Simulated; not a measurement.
**How Al(111) screens a field**

Aim: image plane and induced charge of Al(111).

Program: an electronic-structure code. Level of theory: plane-wave DFT, PBE, built-in PAW. Results are calculated unless marked as measured.

### Step 1. The starting structure

The cell holds 9 atoms: 9 Al. Its edges and angles: a = 2.864 Å, b = 2.864 Å, c = 36.706 Å, α = 90.0°, β = 90.0°, γ = 60.0°. Vacuum lies along c.

### Step 2. Atoms held, field 0

A sawtooth potential applies the field, turning back in the middle of the vacuum. With the dipole correction the typed value is the field outside the slab. The induced dipole is small, so the SCF threshold is tight.

input.yaml

```yaml
crystal:
  lattice:
    - [2.8637824638, 0.0, 0.0]
    - [1.4318912319, 2.4801083646, 0.0]
    - [0.0, 0.0, 36.7061487217]
  atoms:
    - { symbol: Al, position: [0.3333333333, 0.3333333333, 0.2451905284] }
    - { symbol: Al, position: [0.6666666667, 0.6666666667, 0.3088928963] }
    - { symbol: Al, position: [0.0, 0.0, 0.3725952642] }
    - { symbol: Al, position: [0.3333333333, 0.3333333333, 0.4362976321] }
    - { symbol: Al, position: [0.6666666667, 0.6666666667, 0.5] }
    - { symbol: Al, position: [0.0, 0.0, 0.5637023679] }
    - { symbol: Al, position: [0.3333333333, 0.3333333333, 0.6274047358] }
    - { symbol: Al, position: [0.6666666667, 0.6666666667, 0.6911071037] }
    - { symbol: Al, position: [0.0, 0.0, 0.7548094716] }
kpoints:
  mp_grid: { grid: [24, 24, 1] }
hamiltonian:
  xc: pbe
scf:
  occupations: { method: fermi_dirac, width: 0.1 }
  convergence: { dr2_threshold: 1.0e-10 }
efield:
  axis: 3
  dipole_correction: true
  ramp_position: 0.97
  ramp_width: 0.06
  amplitude: 0
output:
  forces: true
  write_potential: true
  write_density: true
  volumetric_format: npy
```

Run with:

```console
$ dft run input.yaml --threads 2 --pin off --max-ram 3072MiB --backend cpu --events-out ev --progress --plain --runs-dir out
```

Numbers of over 12 decimals in the logs are rounded to 6 here.

Output:

```text
Engine: dft, x86_64-unknown-linux-gnu
Pseudopotentials: kind: paw
Pseudopotential: Al, paw, valence charge 3, recommended cutoff 420 eV (normal), Al.paw
Functional definition: PBE
  parameter kappa = 0.804
  parameter beta = 0.066725
  exchange = pbe_x(kappa = kappa, mu = beta*pi^2/3)
  correlation = pbe_c(beta = beta)
Crystal: 9 atoms, lattice volume = 260.705 Å³
Basis set: ecut = 420 eV, 5127 PW (Γ), exchange–correlation on 40×40×500 points (8 copies of the dense FFT grid, shifted against one another)
Bands: 23, of which v1, the nominal top of the filled ones, is band 14 counted from 1 (13 counted from 0)
Symmetry: 6 space group operations
k-points: 61 of 576 (time reversal used)
Non-local potential: Al, projectors of the file, l = 0: 2, l = 1: 2, l = 2: 1
PAW form: soft (Blöchl's): semilocal exchange-correlation on the pseudo side does not see the compensation charge
PAW one-centre angular grid: Al, 110 points (default); XC on 64 Gauss nodes
Initial density: superposition of atomic densities (neutral atoms: chi_scale 0, normalization atom), corrected by the library's trained network
Initial wavefunctions: pseudopotential atomic-orbital guess
Functional: x = pbe(κ = 0.804, μ = 0.219515), c = pbe(β = 0.066725)
SCF iter   1: F=—  HF=-4836.855960 eV  |F-HF|=—  |Δ(HF+E_count)|=         —  Δρ=8.87e-4  dr2=1.69e-2  ethr=1.77e-3  p=0.000 e·Å  D=8.57e-15 V/Å  ΔV_dip=-0.00 eV  dr2_dipole=5.70e-6  V_vac-E_F(+/−)=3.97/3.97 eV  ⟨swp⟩=10.8  Hψ=10475  notcnv=0
efield: sawtooth ramp at fractional position 0.9700 (set: `efield.ramp_position`, or a place that a band, a saddle search or an elastic batch's reference lends), width 0.0600; the density the first Hamiltonian is built on has a dipole p = 0.000 e·Å; the dipole correction subtracts the counter field D = 8.57e-15 V/Å, which shifts the + side's vacuum level by -0.00 eV against the − side's; the planar-averaged density in the ramp window peaks in size at 8.8e-6 e/Å³
preconditioner: auto → LDOS  [metal: Δε(μ)=0.016 eV  Ē_g=6.958 eV  σ=0.100 eV  W_gap=0.04  n_scr=20 (ndim 8)  ℏωp=11.9 eV  f_vac=0.364  D(μ)=3.75/eV (n_scr^D=18)  β→1.0]
SCF iter   2: F=—  HF=-4836.855845 eV  |F-HF|=—  |Δ(HF+E_count)|=   1.15e-4  Δρ=2.37e-4  dr2=2.57e-4  ethr=6.27e-5  p=-0.000 e·Å  D=-8.18e-6 V/Å  ΔV_dip=0.00 eV  dr2_dipole=5.08e-6  V_vac-E_F(+/−)=4.06/4.06 eV  ⟨swp⟩=2.2  Hψ=2455  notcnv=0  defer=33
SCF iter   3: F=—  HF=-4836.855885 eV  |F-HF|=—  |Δ(HF+E_count)|=   3.98e-5  Δρ=6.95e-5  dr2=6.48e-5  ethr=9.51e-7  p=-0.000 e·Å  D=-4.66e-6 V/Å  ΔV_dip=0.00 eV  dr2_dipole=1.04e-8  V_vac-E_F(+/−)=4.07/4.07 eV  ⟨swp⟩=2.7  Hψ=2725  notcnv=0  defer=33
SCF iter   4: F=—  HF=-4836.855947 eV  |F-HF|=—  |Δ(HF+E_count)|=   6.15e-5  Δρ=2.07e-5  dr2=8.46e-6  ethr=2.40e-7  p=0.000 e·Å  D=1.58e-6 V/Å  ΔV_dip=-0.00 eV  dr2_dipole=1.14e-8  V_vac-E_F(+/−)=4.06/4.06 eV  ⟨swp⟩=1.7  Hψ=1753  notcnv=0  defer=33
SCF iter   5: F=—  HF=-4836.855948 eV  |F-HF|=—  |Δ(HF+E_count)|=   1.01e-6  Δρ=4.57e-6  dr2=1.84e-7  ethr=3.13e-8  p=0.000 e·Å  D=6.02e-7 V/Å  ΔV_dip=-0.00 eV  dr2_dipole=4.99e-9  V_vac-E_F(+/−)=4.06/4.06 eV  ⟨swp⟩=1.9  Hψ=1678  notcnv=0  defer=33
SCF iter   6: F=—  HF=-4836.855934 eV  |F-HF|=—  |Δ(HF+E_count)|=   1.35e-5  Δρ=9.14e-7  dr2=4.66e-9  ethr=6.80e-10  p=0.000 e·Å  D=1.80e-8 V/Å  ΔV_dip=-0.00 eV  dr2_dipole=3.39e-10  V_vac-E_F(+/−)=4.06/4.06 eV  ⟨swp⟩=2.6  Hψ=2498  notcnv=0  defer=31
SCF iter   7: F=—  HF=-4836.855934 eV  |F-HF|=—  |Δ(HF+E_count)|=   1.45e-8  Δρ=2.47e-7  dr2=6.58e-10  ethr=1.73e-11  p=0.000 e·Å  D=1.01e-7 V/Å  ΔV_dip=-0.00 eV  dr2_dipole=1.30e-12  V_vac-E_F(+/−)=4.06/4.06 eV  ⟨swp⟩=2.7  Hψ=2467  notcnv=0  defer=31
SCF iter   8: F=-4836.855934 eV  HF=-4836.855934 eV  |F-HF|=6.64e-11  |Δ(HF+E_count)|=   2.50e-9  Δρ=7.07e-8  dr2=7.44e-11  ethr=1.00e-12  p=-0.000 e·Å  D=-4.85e-9 V/Å  ΔV_dip=0.00 eV  dr2_dipole=9.10e-13  V_vac-E_F(+/−)=4.06/4.06 eV  ⟨swp⟩=14.9  Hψ=9565  notcnv=0
SCF 1 converged in 8 iterations: F = -4836.855934 eV  dr2 = 7.44e-11
  greatest PAW one-centre occupation: 0.464 electrons in one spin orbital (limit 2), on the Al atom at site 0 (counted from 0), in its partial waves of l = 0
WARN: The output density's exchange-correlation potential varies sharply where the density is thin. Do not read a vacuum level from v_tot or v_xc, or from such a field of the output density. On a cell that repeats whose density bears no net charge and no dipole along the vacuum's axis use v_es (v_loc + v_h of the components); under efield.dipole_correction with no amplitude use v_es + v_field, which holds any externa [...]
SCF converged after 8 iterations
Free energy (F): -4836.855934 eV
Harris-Foulkes:  -4836.855934 eV  (|F-HF|=6.64e-11)
Internal energy: -4836.733637 eV  (E = F + TS)
E sigma→0 (E₀):  -4836.794786 eV
Entropy (-TS):   -0.122297 eV (-13.589 meV/atom)
Fermi energy:    2.811491 eV
Dipole field:    D = 0.000001 V/Å  (p = 0.000002 e·Å, saw-weighted, corrected)
Work function:   Φ+ = 4.0647 eV   Φ− = 4.0648 eV
Levels:          The Fermi level and band energies are counted from a zero that moves with the ramp; work functions are not
--- Per-component energies (eV) ---
  E_band       = -39.814412
  E_kinetic    = 200.444369
  E_local      = -10290.220528  (includes V_loc(G=0)·N_el)
  E_nonlocal   = 93.203086
  E_hartree    = 5123.377140
  E_xc         = -355.082155
  E_vxc        = -257.235498  (∫ρ·V_xc dr)
  E_paw        = -4205.796803  (= ΣΔE_a)
  E_vpaw       = -32.759558  (= ΣTr[D̂ρ^β])
  E_aug_tail   = -0.000020  (compensation charges beyond the density's cutoff)
  E_efield     = 0.000000  (sawtooth field / dipole correction)
  E_vefield    = 0.000000  (∫n·V_field dr)
  E_ewald      = 4597.341273
  E_smearing   = -0.122297  (= −TS)
  E_closure    = 0.000000  (closes the sum)
  Σ components = -4836.855934   (vs F -4836.855934, Δ=0.00e0)
--- Forces (eV/Å), atoms counted from 1 ---
  atom   1  Al     0.00000000     0.00000000    -0.04301119
  atom   2  Al     0.00000000     0.00000000     0.07109225
  atom   3  Al     0.00000000    -0.00000000    -0.02583386
  atom   4  Al    -0.00000000    -0.00000000     0.01299078
  atom   5  Al    -0.00000000     0.00000000    -0.00000005
  atom   6  Al     0.00000000     0.00000000    -0.01299086
  atom   7  Al     0.00000000     0.00000000     0.02583369
  atom   8  Al    -0.00000000    -0.00000000    -0.07109174
  atom   9  Al     0.00000000    -0.00000000     0.04301083
  max |Σ_I F_I| component: 1.55e-7 eV/Å
--- Band table (eV; the first three rows and the last of 61) ---
  k-point 0: bands = [... 10 lower, 0.2985, 1.7725, 3.2791, 4.7337, 5.9233, 6.6693, 6.9367, 7.8679, ... 5 higher]
  k-point 1: bands = [... 10 lower, 0.3377, 1.8113, 3.3173, 4.7715, 5.9620, 6.7092, 6.9774, 7.9066, ... 5 higher]
  k-point 2: bands = [... 10 lower, 0.4550, 1.9271, 3.4311, 4.8836, 6.0769, 6.8282, 7.0988, 8.0209, ... 5 higher]
  k-point 60: bands = [... 10 lower, 0.6998, 0.6998, 1.1140, 1.2806, 1.2806, 1.5790, 2.1896, 2.1896, ... 5 higher]
```

It took 8 s on 2 threads of AMD EPYC 9R45, shared host; peak memory 0.67 GiB.

Numbers from this step:

```
energy at zero smearing   : -4836.7948 eV
work function, upper face : 4.065 eV
dipole along the normal   : 1.61e-6 e·Å
```

Running mean over 2.338 Å of the planar mean; the ramp of the sawtooth is left out. Electron's electrostatic potential energy less the Fermi level against z:

z (Å), electron's electrostatic potential energy less the Fermi level (eV) and a bar from the least value:
```
        4       4.06 ##############################
        5       4.06 ##############################
        6       3.97 ##############################
        7       2.96 ##########################
        8      -1.33 ###########
        9      -4.38 #
       10      -4.56 
       11      -4.59 
       12      -4.59 
       13      -4.59 
       14      -4.59 
       15      -4.59 
       16      -4.59 
       17      -4.59 
       18      -4.59 
       19      -4.59 
       20      -4.59 
       21      -4.59 
       22      -4.59 
       23      -4.59 
       24      -4.59 
       25      -4.59 
       26      -4.59 
       27      -4.55 
       28      -3.99 ##
       29       0.07 ################
       30       3.52 ############################
       31       4.02 ##############################
       32       4.06 ##############################
       33       4.06 ##############################
```

Force by atom:

| atom | x (eV/Å) | y (eV/Å) | z (eV/Å) | size |
| --- | --- | --- | --- | --- |
| Al1 | 0.0000 | 0.0000 | -0.0430 | 0.0430 |
| Al2 | 0.0000 | 0.0000 | 0.0711 | 0.0711 |
| Al3 | 0.0000 | 0.0000 | -0.0258 | 0.0258 |
| Al4 | 0.0000 | 0.0000 | 0.0130 | 0.0130 |
| Al5 | 0.0000 | 0.0000 | 0.0000 | 0.0000 |
| Al6 | 0.0000 | 0.0000 | -0.0130 | 0.0130 |
| Al7 | 0.0000 | 0.0000 | 0.0258 | 0.0258 |
| Al8 | 0.0000 | 0.0000 | -0.0711 | 0.0711 |
| Al9 | 0.0000 | 0.0000 | 0.0430 | 0.0430 |

The work function of the upper face is 4.06 eV.

### Step 3. Single point, field 0.05 V/Å

Changes to input.yaml since step 2:

```diff
@@ -27,3 +27,3 @@
   ramp_width: 0.06
-  amplitude: 0
+  amplitude: 0.05
 output:
```

Output:

```text
[...]
Crystal: 9 atoms, lattice volume = 260.705 Å³
Basis set: ecut = 420 eV, 5127 PW (Γ), exchange–correlation on 40×40×500 points (8 copies of the dense FFT grid, shifted against one another)
Bands: 23, of which v1, the nominal top of the filled ones, is band 14 counted from 1 (13 counted from 0)
Symmetry: 6 space group operations
k-points: 61 of 576 (time reversal used)
[...]
k-point 0: bands = [... 10 lower, 0.2984, 1.7724, 3.2789, 4.7330, 5.9170, 6.6426, 6.9467, 7.8521, ... 5 higher]
  k-point 1: bands = [... 10 lower, 0.3375, 1.8111, 3.3171, 4.7707, 5.9557, 6.6825, 6.9873, 7.8907, ... 5 higher]
  k-point 2: bands = [... 10 lower, 0.4549, 1.9270, 3.4309, 4.8829, 6.0709, 6.8016, 7.1083, 8.0046, ... 5 higher]
  k-point 60: bands = [... 10 lower, 0.6997, 0.6997, 1.1139, 1.2805, 1.2805, 1.5789, 2.1890, 2.1899, ... 5 higher]
[key lines of the parts left out:]
SCF converged after 10 iterations
Free energy (F): -4836.857021 eV
Fermi energy:    2.811372 eV
Dipole field:    D = 0.030167 V/Å  (p = 0.043464 e·Å, saw-weighted, corrected)
```

Wall time 9.4 s (2 threads); peak memory 0.62 GiB; 19 s of CPU time.

The dipole is 0.0435 e·Å.

### Step 4. Single point, field -0.05 V/Å

Changes to input.yaml since step 3:

```diff
@@ -27,3 +27,3 @@
   ramp_width: 0.06
-  amplitude: 0.05
+  amplitude: -0.05
 output:
```

Output:

```text
[...]
Crystal: 9 atoms, lattice volume = 260.705 Å³
Basis set: ecut = 420 eV, 5127 PW (Γ), exchange–correlation on 40×40×500 points (8 copies of the dense FFT grid, shifted against one another)
Bands: 23, of which v1, the nominal top of the filled ones, is band 14 counted from 1 (13 counted from 0)
Symmetry: 6 space group operations
k-points: 61 of 576 (time reversal used)
[...]
k-point 0: bands = [... 10 lower, 0.2984, 1.7724, 3.2789, 4.7330, 5.9170, 6.6426, 6.9467, 7.8521, ... 5 higher]
  k-point 1: bands = [... 10 lower, 0.3375, 1.8111, 3.3171, 4.7707, 5.9557, 6.6825, 6.9873, 7.8907, ... 5 higher]
  k-point 2: bands = [... 10 lower, 0.4549, 1.9270, 3.4309, 4.8829, 6.0709, 6.8016, 7.1083, 8.0046, ... 5 higher]
  k-point 60: bands = [... 10 lower, 0.6997, 0.6997, 1.1139, 1.2805, 1.2805, 1.5789, 2.1890, 2.1899, ... 5 higher]
[key lines of the parts left out:]
SCF converged after 10 iterations
Free energy (F): -4836.857021 eV
Fermi energy:    2.811372 eV
Dipole field:    D = -0.030167 V/Å  (p = -0.043464 e·Å, saw-weighted, corrected)
```

Run time: 9.5 s. Hardware: 2 threads; peak memory 0.66 GiB.

The dipole is -0.0435 e·Å.

### Step 5. Single point, field 0.1 V/Å

Changes to input.yaml since step 4:

```diff
@@ -27,3 +27,3 @@
   ramp_width: 0.06
-  amplitude: -0.05
+  amplitude: 0.1
 output:
```

Output:

```text
[...]
Crystal: 9 atoms, lattice volume = 260.705 Å³
Basis set: ecut = 420 eV, 5127 PW (Γ), exchange–correlation on 40×40×500 points (8 copies of the dense FFT grid, shifted against one another)
Bands: 23, of which v1, the nominal top of the filled ones, is band 14 counted from 1 (13 counted from 0)
Symmetry: 6 space group operations
k-points: 61 of 576 (time reversal used)
[...]
k-point 0: bands = [... 10 lower, 0.2980, 1.7720, 3.2783, 4.7308, 5.8972, 6.5757, 6.9651, 7.8242, ... 5 higher]
  k-point 1: bands = [... 10 lower, 0.3372, 1.8107, 3.3164, 4.7686, 5.9362, 6.6156, 7.0054, 7.8626, ... 5 higher]
  k-point 2: bands = [... 10 lower, 0.4545, 1.9266, 3.4303, 4.8808, 6.0519, 6.7346, 7.1258, 7.9761, ... 5 higher]
  k-point 60: bands = [... 10 lower, 0.6993, 0.6993, 1.1135, 1.2801, 1.2801, 1.5785, 2.1882, 2.1900, ... 5 higher]
[key lines of the parts left out:]
SCF converged after 10 iterations
Free energy (F): -4836.860280 eV
Fermi energy:    2.811012 eV
Dipole field:    D = 0.060336 V/Å  (p = 0.086929 e·Å, saw-weighted, corrected)
```

Run time: 9.3 s. Hardware: 2 threads; peak memory 0.65 GiB.

The dipole is 0.0869 e·Å.

### Step 6. Single point, field -0.1 V/Å

Changes to input.yaml since step 5:

```diff
@@ -27,3 +27,3 @@
   ramp_width: 0.06
-  amplitude: 0.1
+  amplitude: -0.1
 output:
```

Output:

```text
[...]
Crystal: 9 atoms, lattice volume = 260.705 Å³
Basis set: ecut = 420 eV, 5127 PW (Γ), exchange–correlation on 40×40×500 points (8 copies of the dense FFT grid, shifted against one another)
Bands: 23, of which v1, the nominal top of the filled ones, is band 14 counted from 1 (13 counted from 0)
Symmetry: 6 space group operations
k-points: 61 of 576 (time reversal used)
[...]
k-point 0: bands = [... 10 lower, 0.2980, 1.7720, 3.2783, 4.7308, 5.8972, 6.5756, 6.9651, 7.8242, ... 5 higher]
  k-point 1: bands = [... 10 lower, 0.3372, 1.8107, 3.3164, 4.7686, 5.9362, 6.6156, 7.0054, 7.8626, ... 5 higher]
  k-point 2: bands = [... 10 lower, 0.4545, 1.9266, 3.4303, 4.8808, 6.0519, 6.7346, 7.1258, 7.9761, ... 5 higher]
  k-point 60: bands = [... 10 lower, 0.6993, 0.6993, 1.1135, 1.2801, 1.2801, 1.5785, 2.1882, 2.1900, ... 5 higher]
[key lines of the parts left out:]
SCF converged after 10 iterations
Free energy (F): -4836.860280 eV
Fermi energy:    2.811012 eV
Dipole field:    D = -0.060336 V/Å  (p = -0.086930 e·Å, saw-weighted, corrected)
```

Wall time 7.7 s (2 threads); peak memory 0.64 GiB; 15 s of CPU time.

The dipole is -0.0869 e·Å.

### Step 7. Atoms held, field 0.2 V/Å

Changes to input.yaml since step 6:

```diff
@@ -27,3 +27,3 @@
   ramp_width: 0.06
-  amplitude: -0.1
+  amplitude: 0.2
 output:
```

Output:

```text
[...]
Crystal: 9 atoms, lattice volume = 260.705 Å³
Basis set: ecut = 420 eV, 5127 PW (Γ), exchange–correlation on 40×40×500 points (8 copies of the dense FFT grid, shifted against one another)
Bands: 23, of which v1, the nominal top of the filled ones, is band 14 counted from 1 (13 counted from 0)
Symmetry: 6 space group operations
k-points: 61 of 576 (time reversal used)
[...]
k-point 0: bands = [... 10 lower, 0.2965, 1.7703, 3.2757, 4.7215, 5.8063, 6.3959, 6.9768, 7.7811, ... 5 higher]
  k-point 1: bands = [... 10 lower, 0.3357, 1.8091, 3.3139, 4.7593, 5.8460, 6.4354, 7.0167, 7.8193, ... 5 higher]
  k-point 2: bands = [... 10 lower, 0.4531, 1.9249, 3.4278, 4.8718, 5.9642, 6.5531, 7.1357, 7.9317, ... 5 higher]
  k-point 60: bands = [... 10 lower, 0.6978, 0.6979, 1.1121, 1.2787, 1.2787, 1.5771, 2.1859, 2.1895, ... 5 higher]
[key lines of the parts left out:]
SCF converged after 10 iterations
Free energy (F): -4836.873321 eV
Fermi energy:    2.809565 eV
Dipole field:    D = 0.120685 V/Å  (p = 0.173877 e·Å, saw-weighted, corrected)
```

Elapsed: 9.1 s, on 2 threads; peak memory 0.62 GiB.

The dipole is 0.174 e·Å.

### Step 8. Single point, field -0.2 V/Å

Changes to input.yaml since step 7:

```diff
@@ -27,3 +27,3 @@
   ramp_width: 0.06
-  amplitude: 0.2
+  amplitude: -0.2
 output:
```

Output:

```text
[...]
Crystal: 9 atoms, lattice volume = 260.705 Å³
Basis set: ecut = 420 eV, 5127 PW (Γ), exchange–correlation on 40×40×500 points (8 copies of the dense FFT grid, shifted against one another)
Bands: 23, of which v1, the nominal top of the filled ones, is band 14 counted from 1 (13 counted from 0)
Symmetry: 6 space group operations
k-points: 61 of 576 (time reversal used)
[...]
k-point 0: bands = [... 10 lower, 0.2965, 1.7703, 3.2757, 4.7215, 5.8063, 6.3959, 6.9768, 7.7811, ... 5 higher]
  k-point 1: bands = [... 10 lower, 0.3357, 1.8091, 3.3139, 4.7593, 5.8460, 6.4354, 7.0167, 7.8192, ... 5 higher]
  k-point 2: bands = [... 10 lower, 0.4531, 1.9249, 3.4278, 4.8718, 5.9642, 6.5531, 7.1357, 7.9317, ... 5 higher]
  k-point 60: bands = [... 10 lower, 0.6978, 0.6979, 1.1121, 1.2787, 1.2787, 1.5771, 2.1859, 2.1895, ... 5 higher]
[key lines of the parts left out:]
SCF converged after 10 iterations
Free energy (F): -4836.873321 eV
Fermi energy:    2.809565 eV
Dipole field:    D = -0.120685 V/Å  (p = -0.173877 e·Å, saw-weighted, corrected)
```

Run time: 9.3 s. Hardware: 2 threads; peak memory 0.65 GiB; 18 s of CPU time.

The dipole is -0.174 e·Å.

### Step 9. Atoms held, field 0.4 V/Å

Changes to input.yaml since step 8:

```diff
@@ -27,3 +27,3 @@
   ramp_width: 0.06
-  amplitude: -0.2
+  amplitude: 0.4
 output:
@@ -33 +33,2 @@
   volumetric_format: npy
+  elf: true
```

Output:

```text
[...]
Crystal: 9 atoms, lattice volume = 260.705 Å³
Basis set: ecut = 420 eV, 5127 PW (Γ), exchange–correlation on 40×40×500 points (8 copies of the dense FFT grid, shifted against one another)
Bands: 23, of which v1, the nominal top of the filled ones, is band 14 counted from 1 (13 counted from 0)
Symmetry: 6 space group operations
k-points: 61 of 576 (time reversal used)
[...]
k-point 0: bands = [... 10 lower, 0.2906, 1.7636, 3.2652, 4.6727, 5.3943, 6.1378, 6.9207, 7.7790, ... 5 higher]
  k-point 1: bands = [... 10 lower, 0.3298, 1.8024, 3.3034, 4.7109, 5.4352, 6.1764, 6.9598, 7.8165, ... 5 higher]
  k-point 2: bands = [... 10 lower, 0.4471, 1.9182, 3.4173, 4.8248, 5.5577, 6.2907, 7.0758, 7.9270, ... 5 higher]
  k-point 60: bands = [... 10 lower, 0.6919, 0.6920, 1.1062, 1.2727, 1.2728, 1.5712, 2.1784, 2.1855, ... 5 higher]
[key lines of the parts left out:]
SCF converged after 10 iterations
Free energy (F): -4836.925495 eV
Fermi energy:    2.803656 eV
Dipole field:    D = 0.241475 V/Å  (p = 0.347904 e·Å, saw-weighted, corrected)
```

Run time: 9.4 s. Hardware: 2 threads; peak memory 0.65 GiB.

Running mean over 2.338 Å of the planar mean, with the applied field; the ramp of the sawtooth is left out. Table of electron's electrostatic potential energy less the Fermi level by z:

| z (Å) | electron's electrostatic potential energy less the Fermi level (eV) |
| --- | --- |
| 4 | 2.77 |
| 5 | 3.16 |
| 6 | 3.46 |
| 7 | 2.76 |
| 8 | -1.37 |
| 9 | -4.38 |
| 10 | -4.56 |
| 11 | -4.59 |
| 12 | -4.59 |
| 13 | -4.59 |
| 14 | -4.59 |
| 15 | -4.59 |
| 16 | -4.59 |
| 17 | -4.59 |
| 18 | -4.59 |
| 19 | -4.59 |
| 20 | -4.59 |
| 21 | -4.59 |
| 22 | -4.59 |
| 23 | -4.59 |
| 24 | -4.59 |
| 25 | -4.59 |
| 26 | -4.59 |
| 27 | -4.55 |
| 28 | -3.98 |
| 29 | 0.154 |
| 30 | 3.83 |
| 31 | 4.68 |
| 32 | 5.11 |
| 33 | 5.51 |

The dipole is 0.348 e·Å.

(Continued in part 2 of 2.)

[Logs are printed without paths, hosts, clocks, repeated set-up lines and the standing remarks that a program may print on its own settings, such as how far it seeks lower states.]

[Hosts, paths, dates, database ids (printed as entryN), source tags and the programs' standing remarks are cut or masked in the printed files.]

[Maps of the electrostatic potential energy from the program leave out the sawtooth potential of an applied field or a dipole correction, so their vacuum need not be flat; planar profiles and work functions include it.]
